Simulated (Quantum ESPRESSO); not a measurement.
# V(110) under a row of overlayers, part 2 of 11

Which overlayers raise and which lower the work function of V(110), and does electronegativity predict it?

Quantum ESPRESSO 7.5; plane-wave DFT, PBEsol, GBRV ultrasoft pseudopotentials.

So far. Step 2 (Relaxation with pw.x, clean face, with nosym = False): The message: “checkallsym (1): some of the original symmetry operations not satisfied”. The slab starts symmetric, and holding atoms on one side alone breaks that symmetry at the first step; without symmetry the check falls away, at the price of more k points.

### 3. Relaxing the ions, clean face

Level of this step: plane-wave DFT, PBE, GBRV ultrasoft pseudopotentials (Quantum ESPRESSO).

The run is repeated without symmetry.

The upper layers and the overlayer are relaxed in a plain periodic cell; the small field of the images is left in for this step. Atoms flagged 0 0 0 are held.

Input file clean.relax.in:

```
&control
  prefix = 'clean.relax'
  outdir = './out'
  pseudo_dir = './pseudo'
  nstep = 40
  forc_conv_thr = 0.001
  calculation = 'relax'
/
&system
  ibrav = 0
  nat = 5
  ntyp = 1
  ecutwfc = 40
  ecutrho = 200
  occupations = 'smearing'
  smearing = 'mv'
  degauss = 0.02
  nosym = .true.
/
&electrons
  conv_thr = 1e-07
  mixing_beta = 0.4
  electron_maxstep = 120
  mixing_mode = 'local-TF'
/
&ions
/
ATOMIC_SPECIES
  V   50.9415  v_pbe_v1.4.uspp.F.UPF
CELL_PARAMETERS angstrom
  2.13546247918337 -1.51000000000000 0.00000000000000
  2.13546247918337 1.51000000000000 0.00000000000000
  0.00000000000000 0.00000000000000 24.54184991673349
ATOMIC_POSITIONS crystal
  V   0.000000000000 0.000000000000 0.325973796887 0 0 0
  V   0.500000000000 0.500000000000 0.412986898444 0 0 0
  V   0.000000000000 0.000000000000 0.500000000000 0 0 0
  V   0.500000000000 0.500000000000 0.587013101556
  V   0.000000000000 0.000000000000 0.674026203113
K_POINTS automatic
  12 12 1 0 0 0
```

Run with:

```console
$ OMP_NUM_THREADS=1 mpirun -n 4 pw.x -nk 4 -in clean.relax.in > clean.relax.out
```

Output:

```text
[banner, memory and clock lines left out]
Program PWSCF v.7.5 starts
[citation notice left out]

[...]
bravais-lattice index     =            0
     lattice parameter (alat)  =       4.9424  a.u.
     unit-cell volume          =    1068.0775 (a.u.)^3
     number of atoms/cell      =            5
     number of atomic types    =            1
     number of electrons       =        65.00
     number of Kohn-Sham states=           40
     kinetic-energy cutoff     =      40.0000  Ry
     charge density cutoff     =     200.0000  Ry
     scf convergence threshold =      1.0E-07
     mixing beta               =       0.4000
     number of iterations used =            8  local-TF  mixing
     energy convergence thresh.=      1.0E-04
     force convergence thresh. =      1.0E-03
     Exchange-correlation=  SLA  PW   PBX  PBC
                           (   1   4   3   4   0   0   0)
     nstep                     =           40

[...]
PseudoPot. # 1 for V  read from file:
     ./pseudo/v_pbe_v1.4.uspp.F.UPF
     Pseudo is Ultrasoft + core correction, Zval = 13.0
     Generated by new atomic code, or converted to UPF format
     Using radial grid of  853 points,  6 beta functions with:
                l(1) =   0
                l(2) =   0
                l(3) =   1
                l(4) =   1
                l(5) =   2
                l(6) =   2
     Q(r) pseudized with  8 coefficients,  rinner =    1.100   1.100   1.100
                                                       1.100   1.100

     atomic species   valence    mass     pseudopotential
     V                13.00    50.94150     V ( 1.00)

     No symmetry found

[...]
number of k points=    74  Marzari-Vanderbilt smearing, width (Ry)=  0.0200
[...]
Dense  grid:    50951 G-vectors     FFT dimensions: (  24,  24, 216)

     Smooth grid:    36277 G-vectors     FFT dimensions: (  20,  20, 192)

     Check: negative core charge=   -0.000004

     Initial potential from superposition of free atoms

     starting charge      64.9939, renormalised to      65.0000

     negative rho (up, down):  6.832E-03 0.000E+00
     Starting wfcs are   50 randomized atomic wfcs

     per-process dynamical memory:    85.6 Mb

     Self-consistent Calculation

     iteration #  1     ecut=    40.00 Ry     beta= 0.40
     Davidson diagonalization with overlap
     ethr =  1.00E-02,  avg # of iterations =  2.6

     negative rho (up, down):  7.805E-03 0.000E+00

     total energy              =    -725.16731888 Ry
     estimated scf accuracy    <       9.42353449 Ry

     iteration #  2     ecut=    40.00 Ry     beta= 0.40
[...]
negative rho (up, down):  8.061E-03 0.000E+00

[...]
total energy              =    -725.24761132 Ry
     estimated scf accuracy    <       0.69245536 Ry

     iteration #  3     ecut=    40.00 Ry     beta= 0.40
[...]
negative rho (up, down):  9.926E-03 0.000E+00

[...]
total energy              =    -725.10781066 Ry
     estimated scf accuracy    <       1.36796644 Ry

     iteration #  4     ecut=    40.00 Ry     beta= 0.40
[...]
negative rho (up, down):  8.999E-03 0.000E+00

[...]
total energy              =    -725.20594358 Ry
     estimated scf accuracy    <       1.24205063 Ry

     iteration #  5     ecut=    40.00 Ry     beta= 0.40
[...]
negative rho (up, down):  7.798E-03 0.000E+00

[...]
total energy              =    -725.22632866 Ry
     estimated scf accuracy    <       0.05400416 Ry

     iteration #  6     ecut=    40.00 Ry     beta= 0.40
[...]
negative rho (up, down):  8.103E-03 0.000E+00

[...]
total energy              =    -725.23075942 Ry
     estimated scf accuracy    <       1.44859141 Ry

[...]
iteration # 19     ecut=    40.00 Ry     beta= 0.40
[...]
negative rho (up, down):  8.940E-03 0.000E+00

[...]
total energy              =    -725.21957881 Ry
     estimated scf accuracy    <       0.00000559 Ry

     iteration # 20     ecut=    40.00 Ry     beta= 0.40
[...]
negative rho (up, down):  8.937E-03 0.000E+00

[...]
total energy              =    -725.21957899 Ry
     estimated scf accuracy    <       0.00000069 Ry

     iteration # 21     ecut=    40.00 Ry     beta= 0.40
[...]
negative rho (up, down):  8.945E-03 0.000E+00

[...]
total energy              =    -725.21957906 Ry
     estimated scf accuracy    <       0.00000011 Ry

     iteration # 22     ecut=    40.00 Ry     beta= 0.40
[...]
negative rho (up, down):  8.942E-03 0.000E+00

[...]
End of self-consistent calculation

          k = 0.0000 0.0000 0.0000 (  4497 PWs)   bands (ev):

   -59.3592 -59.3574 -59.2382 -59.1908 -59.1125 -33.4561 -33.3797 -33.1627
   -32.9252 -32.9215 -32.9156 -32.7971 -32.7403 -32.7402 -32.7147 -32.7004
   -32.6447 -32.6446 -32.6248 -32.5837  -1.7535  -0.9950   0.0906   0.9956
     1.3547   3.4641   3.6575   4.0177   4.2028   4.2041   4.4081   4.6542
     4.7611   4.8242   4.9552   5.0766   5.6050   5.6751   6.4378   6.4452

          k = 0.0510 0.0722 0.0000 (  4503 PWs)   bands (ev):

   -59.3521 -59.3506 -59.2309 -59.1856 -59.1088 -33.4412 -33.3726 -33.1685
   -32.9707 -32.9327 -32.9125 -32.8062 -32.7679 -32.7608 -32.7499 -32.6830
   -32.6719 -32.6627 -32.6410 -32.6013  -1.5517  -0.8024   0.2760   1.1795
     1.5257   3.4858   3.6719   4.0268   4.1554   4.1790   4.4150   4.5524
     4.7040   4.7385   4.8952   5.1223   5.2754   5.7265   6.3778   6.3832

[...]
the Fermi energy is     4.5100 ev

!    total energy              =    -725.21957908 Ry
     estimated scf accuracy    <       0.00000002 Ry
     smearing contrib. (-TS)   =       0.00214419 Ry
     internal energy E=F+TS    =    -725.22172327 Ry

     The total energy is F=E-TS. E is the sum of the following terms:
     one-electron contribution =   -6044.52357503 Ry
     hartree contribution      =    3023.97035865 Ry
     xc contribution           =     -97.91634783 Ry
     ewald contribution        =    2393.24784094 Ry

     convergence has been achieved in  22 iterations

     negative rho (up, down):  8.942E-03 0.000E+00

     Forces acting on atoms (cartesian axes, Ry/au):

     atom    1 type  1   force =     0.00000001   -0.00000021    0.02286912
     atom    2 type  1   force =    -0.00000034    0.00000027   -0.01304406
     atom    3 type  1   force =     0.00000022   -0.00000011    0.00000449
     atom    4 type  1   force =     0.00000010    0.00000002    0.01304556
     atom    5 type  1   force =     0.00000001    0.00000003   -0.02287512

     Total force =     0.026334     Total SCF correction =     0.000337

     BFGS Geometry Optimization
     Energy error            =      8.5E-04 Ry
     Gradient error          =      2.3E-02 Ry/Bohr

     number of scf cycles    =   1
     number of bfgs steps    =   0

     energy             new  =    -725.2195790799 Ry

     new trust radius        =       0.0228751173 bohr
     new conv_thr            =       0.0000001000 Ry

ATOMIC_POSITIONS (crystal)
V                0.0000000000        0.0000000000        0.3259737969    0   0   0
V                0.5000000000        0.5000000000        0.4129868984    0   0   0
V                0.0000000000        0.0000000000        0.5000000000    0   0   0
V                0.5000000082        0.5000000161        0.5872943930
V               -0.0000000034        0.0000000065        0.6735329644

[...]
NEW-OLD atomic charge density approx. for the potential

     Check: negative core charge=   -0.000004

     negative rho (up, down):  9.160E-03 0.000E+00

     per-process dynamical memory:   106.9 Mb

     Self-consistent Calculation

     iteration #  1     ecut=    40.00 Ry     beta= 0.40
     Davidson diagonalization with overlap
     ethr =  1.00E-06,  avg # of iterations =  5.5

     negative rho (up, down):  9.141E-03 0.000E+00

     total energy              =    -725.22017642 Ry
     estimated scf accuracy    <       0.00261188 Ry

[...]
iteration #  8     ecut=    40.00 Ry     beta= 0.40
[...]
negative rho (up, down):  9.137E-03 0.000E+00

[...]
End of self-consistent calculation

[...]
the Fermi energy is     4.5114 ev

!    total energy              =    -725.22024331 Ry
     estimated scf accuracy    <       0.00000007 Ry
     smearing contrib. (-TS)   =       0.00212283 Ry
     internal energy E=F+TS    =    -725.22236615 Ry

     The total energy is F=E-TS. E is the sum of the following terms:
     one-electron contribution =   -6051.29960792 Ry
     hartree contribution      =    3027.36633347 Ry
     xc contribution           =     -97.92187613 Ry
     ewald contribution        =    2396.63278443 Ry

     convergence has been achieved in   8 iterations

     negative rho (up, down):  9.137E-03 0.000E+00

     Forces acting on atoms (cartesian axes, Ry/au):

     atom    1 type  1   force =     0.00000003    0.00000005    0.02290260
     atom    2 type  1   force =    -0.00000008    0.00000006   -0.01282893
     atom    3 type  1   force =    -0.00000004    0.00000002    0.00010859
     atom    4 type  1   force =    -0.00000012   -0.00000006    0.01117894
     atom    5 type  1   force =     0.00000021   -0.00000007   -0.02136119

     Total force =     0.024110     Total SCF correction =     0.001009
     Energy error            =      6.6E-04 Ry
     Gradient error          =      2.1E-02 Ry/Bohr

     number of scf cycles    =   2
     number of bfgs steps    =   1

     energy             old  =    -725.2195790799 Ry
     energy             new  =    -725.2202433123 Ry

     CASE: energy            _new < energy            _old

     WARNING: bfgs curvature condition failed, Theta= 0.874
     new trust radius        =       0.0251626291 bohr
     new conv_thr            =       0.0000000066 Ry

ATOMIC_POSITIONS (crystal)
V                0.0000000000        0.0000000000        0.3259737969    0   0   0
V                0.5000000000        0.5000000000        0.4129868984    0   0   0
V                0.0000000000        0.0000000000        0.5000000000    0   0   0
V                0.5000000062        0.4999999969        0.5875843807
V                0.0000000293        0.0000000214        0.6729904018

[...]
NEW-OLD atomic charge density approx. for the potential

     Check: negative core charge=   -0.000004

     negative rho (up, down):  9.396E-03 0.000E+00

     per-process dynamical memory:   106.9 Mb

     Self-consistent Calculation

     iteration #  1     ecut=    40.00 Ry     beta= 0.40
     Davidson diagonalization with overlap
     ethr =  1.00E-06,  avg # of iterations =  5.6

     negative rho (up, down):  9.380E-03 0.000E+00

     total energy              =    -725.22078837 Ry
     estimated scf accuracy    <       0.00288045 Ry

[...]
iteration # 10     ecut=    40.00 Ry     beta= 0.40
[...]
negative rho (up, down):  9.385E-03 0.000E+00

[...]
End of self-consistent calculation

          k = 0.0000 0.0000 0.0000 (  4497 PWs)   bands (ev):

   -59.3546 -59.3482 -59.2325 -59.1814 -59.1121 -33.4560 -33.3801 -33.1540
   -32.9167 -32.9098 -32.9081 -32.7903 -32.7364 -32.7333 -32.7035 -32.6983
   -32.6417 -32.6378 -32.6233 -32.5828  -1.7525  -0.9991   0.0948   0.9937
     1.3540   3.4587   3.6421   4.0239   4.1875   4.2102   4.4280   4.6712
     4.7654   4.8137   5.0129   5.0702   5.5741   5.7018   6.4404   6.4507

          k = 0.0510 0.0722 0.0000 (  4503 PWs)   bands (ev):

   -59.3476 -59.3411 -59.2253 -59.1763 -59.1084 -33.4411 -33.3729 -33.1606
   -32.9627 -32.9272 -32.8997 -32.7980 -32.7615 -32.7555 -32.7406 -32.6797
   -32.6681 -32.6573 -32.6383 -32.6004  -1.5507  -0.8062   0.2802   1.1773
     1.5249   3.4804   3.6559   4.0320   4.1347   4.1821   4.4324   4.5706
     4.7048   4.7794   4.9008   5.1203   5.2982   5.7003   6.3787   6.3872

[...]
the Fermi energy is     4.5248 ev

!    total energy              =    -725.22375855 Ry
     estimated scf accuracy    <          5.3E-10 Ry
     smearing contrib. (-TS)   =       0.00230796 Ry
     internal energy E=F+TS    =    -725.22606651 Ry

     The total energy is F=E-TS. E is the sum of the following terms:
     one-electron contribution =   -6167.41663815 Ry
     hartree contribution      =    3085.49543940 Ry
     xc contribution           =     -97.99369349 Ry
     ewald contribution        =    2454.68882573 Ry

     convergence has been achieved in  13 iterations

     negative rho (up, down):  9.896E-03 0.000E+00

     Forces acting on atoms (cartesian axes, Ry/au):

     atom    1 type  1   force =    -0.00000000   -0.00000000    0.02305651
     atom    2 type  1   force =     0.00000000   -0.00000000   -0.01234063
     atom    3 type  1   force =     0.00000000    0.00000000   -0.00428060
     atom    4 type  1   force =    -0.00000000    0.00000000   -0.00440540
     atom    5 type  1   force =    -0.00000000   -0.00000000   -0.00202987

     Total force =     0.004851     Total SCF correction =     0.000068
     Energy error            =      2.3E-04 Ry
     Gradient error          =      4.4E-03 Ry/Bohr

     number of scf cycles    =  11
     number of bfgs steps    =  10

     energy             old  =    -725.2235307044 Ry
     energy             new  =    -725.2237585516 Ry

     CASE: energy            _new < energy            _old

     new trust radius        =       0.0471974071 bohr
     new conv_thr            =       0.0000000023 Ry

ATOMIC_POSITIONS (crystal)
V                0.0000000000        0.0000000000        0.3259737969    0   0   0
V                0.5000000000        0.5000000000        0.4129868984    0   0   0
V                0.0000000000        0.0000000000        0.5000000000    0   0   0
V                0.5000000018        0.5000000362        0.5863123215
V                0.0000000148        0.0000000788        0.6665460837

[...]
NEW-OLD atomic charge density approx. for the potential

     Check: negative core charge=   -0.000004

     negative rho (up, down):  9.465E-03 0.000E+00

     per-process dynamical memory:   107.4 Mb

     Self-consistent Calculation

     iteration #  1     ecut=    40.00 R
```

The job ended after 13 min (4 MPI ranks of Arm Neoverse V1, shared host; peak memory 0.63 GiB; 52 min of CPU time).

Relaxation path:

```tsv
step	energy less that of the first step (eV)	largest force (eV/Å)
1	0.0000	0.5881
2	-0.0090	0.5492
3	-0.0179	0.5020
4	-0.0290	0.4248
5	-0.0407	0.2907
6	-0.0471	0.2360
7	-0.0481	0.2114
8	-0.0494	0.1941
9	-0.0512	0.1746
10	-0.0538	0.1491
11	-0.0569	0.1133
12	-0.0599	0.0596
13	-0.0611	0.0061
```

The atoms that moved most (Å):

```tsv
atom	dx	dy	dz	length
V5	0.000	0.000	-0.213	0.213
V4	0.000	0.000	-0.045	0.045
```

Final coordinates:

```xyz
5
Lattice="2.1355 -1.5100 0.0000 2.1355 1.5100 0.0000 0.0000 0.0000 24.5418" Properties=species:S:1:pos:R:3
V     0.0000    0.0000    8.0000
V     2.1355    0.0000   10.1355
V     0.0000    0.0000   12.2709
V     2.1355    0.0000   14.3615
V     0.0000    0.0000   16.3287
```

The relaxation lowers the energy by 12 meV an atom. On the free atoms the largest force ends at 0.006 eV/Å.

Numbers from this step:

* free energy: -9867.1762 eV
* Fermi energy: 4.514 eV

(Part 2 of 11 ends here.)

[Logs are printed without paths, hosts, clocks, repeated set-up lines and the standing remarks that a program may print on its own settings, such as how far it seeks lower states.]

[Hosts, paths, dates, database ids (printed as entryN), source tags and the programs' standing remarks are cut or masked in the printed files.]

[Maps of the electrostatic potential energy from the unnamed code leave out the sawtooth potential of an applied field or a dipole correction, so their vacuum need not be flat; planar profiles and work functions include it.]
